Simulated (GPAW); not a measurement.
# N K-edge XANES of wurtzite (AlN)₁₋ₓ(InN)ₓ at x = 0.125, part 3 of 3

Aim: the N K edge in wurtzite (AlN)₁₋ₓ(InN)ₓ at x = 0.125, one member of a composition series.

GPAW 26.7.0; X-ray absorption from dipole matrix elements to empty bands, plane-wave PAW LDA.

So far. Step 5 (Spectrum with XCH, N atom 2): Main maxima below 24 eV (height): 2.9 eV (1.63), 6.0 eV (1.86), 7.8 eV (1.97) and 22.1 eV (1.09). A K edge sees empty p states on the absorber. Step 5 (Spectrum with XCH, N atom 2): The total-energy difference is 402.69 eV. One term is added: -7.76 eV, since the hole is spin-paired here and a spin-polarised one costs that much less in the free atom (computed apart). The photon energy is then 394.93 eV.

## (7) Spectrum with XCH, Al atom 1

The holes are 5.1 Å apart. The excited electron is kept in the cell, where it fills the lowest empty states and screens the hole. After the field has converged, empty bands are computed with the density fixed and the dipole matrix elements are summed.

The absorber has 1 N at 1.87 Å, 1 N at 1.89 Å and 2 N at 1.91 Å (tetrahedral).

Input file xas.py:

```python
import numpy as np
from ase import Atoms
from ase.parallel import parprint, paropen
from gpaw import GPAW, PW, FermiDirac, Mixer, MixerDif, setup_paths
from gpaw.test import gen
setup_paths.insert(0, '.')
gen('Al', name='fch1s', xcname='LDA', corehole=(1, 0, 1), write_xml=True)
from gpaw.mpi import world
world.barrier()

atoms = Atoms('AlNAlNInNAlNAlNAlNAlNAlN',
    cell=[[6.33225, 0, 0],
     [0, 5.483889, 0],
     [0, 0, 5.072125]],
    scaled_positions=[[0.9929815, 0.9995781, 0.0016424],
     [0.976357, 0.3190144, 0.1282318],
     [0.9931636, 0.3293339, 0.4994505],
     [0.9977376, 0.998799, 0.62435],
     [0.2496828, 0.5000644, 0.0036261],
     [0.2499778, 0.8689883, 0.1271361],
     [0.249886, 0.8423019, 0.5000439],
     [0.2495143, 0.4999332, 0.57862],
     [0.5068164, 0.999499, 0.0020397],
     [0.5228168, 0.3188432, 0.128738],
     [0.5057445, 0.329133, 0.4999143],
     [0.502138, 0.9984605, 0.6247632],
     [0.7494836, 0.4988069, 0.0008483],
     [0.7500541, 0.8257383, 0.1228532],
     [0.749877, 0.8308698, 0.5021817],
     [0.7494075, 0.5010186, 0.6249145]],
    pbc=True)
atoms.calc = calc = GPAW(legacy_gpaw=True, mode=PW(500, force_complex_dtype=True), xc='LDA', setups={0: 'fch1s'},
    kpts={'size': (3, 3, 3), 'gamma': True}, occupations=FermiDirac(0.04),
    charge=-1, mixer=Mixer(0.1, 5, 50), maxiter=150,
    convergence={'density': 0.0001, 'eigenstates': 1e-6}, txt='scf.txt')
energy = atoms.get_potential_energy() + calc.get_reference_energy()
ef = calc.get_fermi_level()
out = dict(energy=energy, fermi=ef, forces=atoms.get_forces().tolist())
parprint(f'all-electron energy {energy:.4f} eV, Fermi level {ef:.4f} eV')
ev = np.array([[calc.get_eigenvalues(k, s) for k in range(len(calc.get_ibz_k_points()))] for s in range(calc.get_number_of_spins())])
out['homo'], out['lumo'], out['counts'] = ev[ev < ef].max(), ev[ev > ef].min(), sorted(set((ev < ef).sum((0, 2)).tolist()))
out['filled'] = (ev[:, 0] < ef).sum(1).tolist()

from ase.units import Ha
from gpaw.xas import dipole_matrix_elements
nb = int(calc.get_number_of_electrons() / 2) + 92
top, nb = nb, nb + 8 + nb // 12
nscf = calc.fixed_density(kpts={'size': (4, 4, 4), 'gamma': True}, nbands=nb,
    convergence={'bands': top, 'eigenstates': 5e-3}, maxiter=60, txt='nscf.txt')
cell = atoms.cell.array
ops = [cell.T @ U.T @ np.linalg.inv(cell.T) for U in nscf.wfs.kd.symmetry.op_scc]
filled = [37]  # bands filled in the ground state, by spin
E = np.arange(-6, 30, 0.1)
fwhm = np.interp(E, [4, 25], [0.9, 3.5])
Y, X, zero, highest = 0, 0, 1e9, 1e9
for spin in range(nscf.get_number_of_spins()):
    wfs = nscf.wfs
    mine = wfs.bd.get_slice()  # this rank's bands
    A = dipole_matrix_elements(wfs.setups[0])
    eps = np.zeros((wfs.kd.nibzkpts, nb))
    d = np.zeros((3, A.shape[1], wfs.kd.nibzkpts, nb), complex)
    for kpt in wfs.kpt_u:
        if kpt.s == spin and 0 in kpt.P_ani:
            eps[kpt.k, mine] = kpt.eps_n * Ha
            d[:, :, kpt.k, mine] = (kpt.weight * wfs.nspins / 2) ** 0.5 * np.inner(A, kpt.P_ani[0])
    world.sum(eps)
    world.sum(d)
    T = np.einsum('amkn,bmkn->abkn', d, d.conj()).real
    T = sum(np.einsum('ai,ijkn,bj->abkn', R, T, R) for R in ops) / len(ops)
    empty = np.ones_like(eps, bool) & (np.arange(nb) >= filled[spin])
    zero, highest = min(zero, eps[empty].min()), min(highest, eps[:, top - 1].min())
    lines = [(eps, T, empty)] if spin == 0 else lines + [(eps, T, empty)]
for eps, T, empty in lines:
    f = np.einsum('aakn->akn', T).reshape(3, -1)
    x = eps.ravel() - zero
    w = np.interp(x, E, fwhm) / 2.35482
    g = np.exp(-0.5 * ((E[:, None] - x) / w) ** 2) / (w * (2 * np.pi) ** 0.5)
    Y = Y + (f * empty.ravel()) @ g.T
    X = X + (f * ~empty.ravel()) @ g.T
out.update(E=E.round(2).tolist(), xas=Y.tolist(), xes=X.tolist(), zero=zero, valid=highest - zero, nk=len(eps), nb=nb)
for i in range(0, len(E), 10):
    parprint(f'{E[i]:7.2f}', *(f'{v:10.3e}' for v in Y[:, i]))
import json
with paropen('out.json', 'w') as f:
    json.dump(out, f)
```

Started as:

```console
OMP_NUM_THREADS=1 mpirun -n 4 gpaw python xas.py
```

Numbers of over 12 decimals in the logs are rounded to 6 here.

Log:

```text
Input parameters:
  charge: -1
  convergence: {density: 0.0001,
                eigenstates: 1e-06}
  kpts: {gamma: True,
         size: (3, 3, 3)}
  maxiter: 150
  mixer: {backend: pulay,
          beta: 0.1,
          method: separate,
          nmaxold: 5,
          weight: 50}
  mode: {ecut: 500.0,
         force_complex_dtype: True,
         name: pw}
  occupations: {fixmagmom: False,
[...]
*p    :     0.562239
*d    :     0.000000
--------------------------------

Diagonalizing with gridspacing h=0.050

state   all-electron     PAW
-------------------------------
3s:      -0.683483    -0.683641
3p:      -0.437761    -0.437937
*d:                   -0.137096
*f:                   -0.021062
-------------------------------
all-electron energy -216206.4347 eV, Fermi level 10.5505 eV
[...]
28.00  5.573e-06  5.105e-06  5.945e-06
  29.00  5.375e-06  4.671e-06  4.908e-06
[key lines of the parts left out:]
Converged after 16 iterations.
Dipole moment: (10.780584, 6.488832, -6.541785) |e|*Ang
Free energy:   -129.247290
Fermi level: 10.55049
```

Run time: 2.1 min. Hardware: 4 MPI ranks of Intel Xeon Platinum 8259CL at 2.50GHz (Skylake/Cascade Lake), shared host; peak memory 0.47 GiB; 8.2 min of CPU time.

The Al K spectrum, Al atom 1, excited-electron core hole (neutral cell) (energy from the bottom of the conduction band, which holds the excited electron; intensity scaled to a mean of 1 over the first 20 eV):

```tsv
E (eV)	isotropic	ε ∥ x	ε ∥ y	ε ∥ z
-2.0	0.00	0.00	0.00	0.00
-1.0	0.00	0.00	0.00	0.00
0.0	0.00	0.00	0.00	0.00
1.0	0.19	0.12	0.26	0.19
2.0	1.37	1.24	1.55	1.30
3.0	1.08	1.18	0.91	1.15
4.0	0.75	0.55	0.71	0.99
5.0	1.25	0.80	1.12	1.83
6.0	1.54	1.45	1.55	1.63
7.0	2.06	2.77	2.33	1.08
8.0	1.45	1.86	1.54	0.96
9.0	1.04	1.01	0.93	1.16
10.0	1.04	0.91	0.76	1.43
11.0	0.96	0.85	0.75	1.29
12.0	0.69	0.63	0.62	0.83
13.0	0.52	0.48	0.54	0.56
14.0	0.59	0.54	0.59	0.65
15.0	0.71	0.70	0.67	0.75
16.0	0.88	0.93	0.81	0.89
17.0	1.09	1.17	1.05	1.05
18.0	1.18	1.25	1.27	1.01
19.0	1.08	1.13	1.27	0.83
20.0	0.88	0.90	1.08	0.67
21.0	0.68	0.66	0.84	0.55
22.0	0.55	0.51	0.65	0.48
23.0	0.49	0.44	0.54	0.49
24.0	0.52	0.45	0.53	0.57
```

Main maxima below 24 eV (height): 2.3 eV (1.53), 7.0 eV (2.06) and 17.9 eV (1.18). 

The total-energy difference is 1566.04 eV. One term is added: -13.88 eV, since the hole is spin-paired here and a spin-polarised one costs that much less in the free atom (computed apart). The photon energy is then 1552.16 eV. The tabulated edge of the element is 1559 eV. The functional leaves an error in such absolute values: in the free atom LDA prices this hole 7.2 eV below PBE (computed apart), and PBE is itself good to a few eV.

## (8) What came out

| Item | Value |
| --- | --- |
| absorber and edge | N K, atom 2 of the ground-state input (counted from 1) |
| surroundings | 1 Al at 1.86 Å, 1 Al at 1.87 Å, 1 Al at 1.89 Å and 1 In at 2.09 Å (distorted tetrahedral) |
| highest intensity below 16 eV | 7.8 eV above the zero, height 1.97 |
| photon energy of the zero, with the added terms | 394.9 eV (raw 402.7 eV; LDA puts this hole about 4 eV below PBE, itself good to a few eV) |

**Reading.** The N K edge of atom 2, with 1 Al at 1.86 Å, 1 Al at 1.87 Å, 1 Al at 1.89 Å and 1 In at 2.09 Å (distorted tetrahedral), has its highest intensity of the first 16 eV at 7.8 eV above the zero, near 403 eV in photon energy (LDA puts this hole about 4 eV below PBE, itself good to a few eV), 2.0 times the mean level of the first 20 eV (Gaussian full width 0.9 eV up to 4 eV, rising linearly to 3.5 eV at 25 eV). At the N K edge of atom 2 polarisation matters most near 7.4 eV, where the curves differ by 1.1 on this scale. The holes are only 5.1 Å apart, so the shape is probably not converged with cell size; no larger cell was run here. The mesh is coarse (0.31 Å⁻¹ between points), so small maxima may be mesh ripples.

[Banner, clock and machine lines of the logs are left out without a mark of their own.]

[Logs are printed without paths, hosts, clocks, repeated set-up lines and the standing remarks that a program may print on its own settings, such as how far it seeks lower states.]

[Hosts, paths, dates, database ids (printed as entryN), source tags and the programs' standing remarks are cut or masked in the printed files.]

[Lists of maxima count a maximum above −3 eV only where it reaches 4 % of the highest in the window and stands out from its surroundings by 2 % of it (1.5 % where it reaches 55 %); shoulders and weaker maxima are passed over, and of the rest the first, up to two pre-edge ones and the few strongest are named.]
